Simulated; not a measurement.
Computed results, one entry a study.

```
Simulated STM of Ir(111)-(√3×√3)R30°-Ce surface alloy
1.0
     4.70302    0.00000    0.00000
     2.35151    4.07294    0.00000
     0.00000    0.00000   24.95908
Ir Ce
11 1
Direct
  0.00000 0.00000 0.34056
  0.33333 0.33333 0.34056
  0.66667 0.66667 0.34056
  0.00000 0.66667 0.42938
  0.33333 0.00000 0.42938
  0.66667 0.33333 0.42938
  0.99520 0.33814 0.51780
  0.33814 0.66667 0.51780
  0.66667 0.99520 0.51780
  0.00000 0.00000 0.60447
  0.33333 0.33333 0.60447
  0.66667 0.66667 0.64034
# method: plane-wave DFT, PBE-D3(BJ), built-in PAW; Tersoff-Hamann images (and 1 further level or step)
# program: unnamed code
# settings of one run: cutoff 420 eV, 18×18×1 k-mesh, Fermi-Dirac occupations, smearing width 0.05 eV, surface Ir(111)-(√3×√3)R30°-Ce surface alloy, biases (-0.1, -0.5, -1, 0.1, 0.5, 1) V, heights (3.5) Å, PAW set soft 2
# cost: 4 runs, 4 min in all on 4 threads of Intel Xeon Platinum 8375C at 2.90GHz (Ice Lake), shared host (the runs of this entry)
# notes: This run has no spin polarisation, although Ce can carry a moment. The program’s warnings: xc potential rough in thin density. Windows of 0.1 eV or less hold few states of the mesh, so their images are sensitive to sampling. The in-plane cell was held at the value typed in, not relaxed. The main runs have no spin polarisation; a magnetic state could lie lower and would change these results. Spin-orbit coupling is left out, which matters for the bands of elements this heavy.
# work function: 2.53 eV
# filled states, sample bias -0.1 V, setpoint the mean density at 3.5 Å: corrugation 0.28 Å, highest over Ir
# filled states, sample bias -0.5 V, setpoint the mean density at 3.5 Å: corrugation 0.21 Å, highest over Ir
# filled states, sample bias -1 V, setpoint the mean density at 3.5 Å: corrugation 0.29 Å, highest over Ir
# empty states, sample bias +0.1 V, setpoint the mean density at 3.5 Å: corrugation 0.37 Å, highest over Ir
# empty states, sample bias +0.5 V, setpoint the mean density at 3.5 Å: corrugation 0.16 Å, highest over Ir
# empty states, sample bias +1 V, setpoint the mean density at 3.5 Å: corrugation 0.093 Å, highest over Ce
```

```
Simulated STM of Pb(211)
1.0
     3.50018    0.00000    0.00000
     0.00000    8.57365    0.00000
     0.00000    0.00000   25.08332
Pb
9
Direct
  0.50000 0.00000 0.33887
  0.00000 0.66667 0.37915
  0.50000 0.33333 0.41944
  0.00000 0.99594 0.45848
  0.50000 0.66106 0.49931
  0.00000 0.32001 0.53940
  0.50000 0.98999 0.58195
  0.00000 0.64414 0.61886
  0.50000 0.32438 0.65489
# method: plane-wave DFT, PBE-D3(BJ), built-in PAW; Tersoff-Hamann images (and 1 further level or step)
# program: unnamed code
# settings of one run: cutoff 420 eV, 18×8×1 k-mesh, Fermi-Dirac occupations, smearing width 0.05 eV, surface Pb(211), biases (-0.05, -0.4, -1.2, 0.05, 0.4, 1.2) V, heights (3, 5) Å, PAW set soft 2
# cost: 4 runs, 3 min in all on 4 threads of Intel Xeon Platinum 8375C at 2.90GHz (Ice Lake), shared host (the runs of this entry)
# notes: The program’s warnings: xc potential rough in thin density. Windows of 0.1 eV or less hold few states of the mesh, so their images are sensitive to sampling. The in-plane cell was held at the value typed in, not relaxed. Spin-orbit coupling is left out, which matters for the bands of elements this heavy.
# work function: 3.78 eV
# filled states, sample bias -0.05 V, setpoint the mean density at 3 Å: corrugation 1.6 Å, highest 1.8 Å off the nearest upper atom (Pb)
# filled states, sample bias -0.05 V, setpoint the mean density at 5 Å: corrugation 1.2 Å, highest 1.8 Å off the nearest upper atom (Pb)
# filled states, sample bias -0.4 V, setpoint the mean density at 3 Å: corrugation 1.6 Å, highest over Pb
# filled states, sample bias -0.4 V, setpoint the mean density at 5 Å: corrugation 1.2 Å, highest over Pb
# filled states, sample bias -1.2 V, setpoint the mean density at 3 Å: corrugation 1.5 Å, highest over Pb
# filled states, sample bias -1.2 V, setpoint the mean density at 5 Å: corrugation 1.1 Å, highest over Pb
# empty states, sample bias +0.4 V, setpoint the mean density at 3 Å: corrugation 1.3 Å, highest over Pb
# empty states, sample bias +0.4 V, setpoint the mean density at 5 Å: corrugation 0.77 Å, highest over Pb
# empty states, sample bias +1.2 V, setpoint the mean density at 3 Å: corrugation 1.5 Å, highest over Pb
# empty states, sample bias +1.2 V, setpoint the mean density at 5 Å: corrugation 0.99 Å, highest over Pb
```

[Logs are printed without paths, hosts, clocks, repeated set-up lines and the standing remarks that a program may print on its own settings, such as how far it seeks lower states.]

[Hosts, paths, dates, database ids (printed as entryN), source tags and the programs' standing remarks are cut or masked in the printed files.]
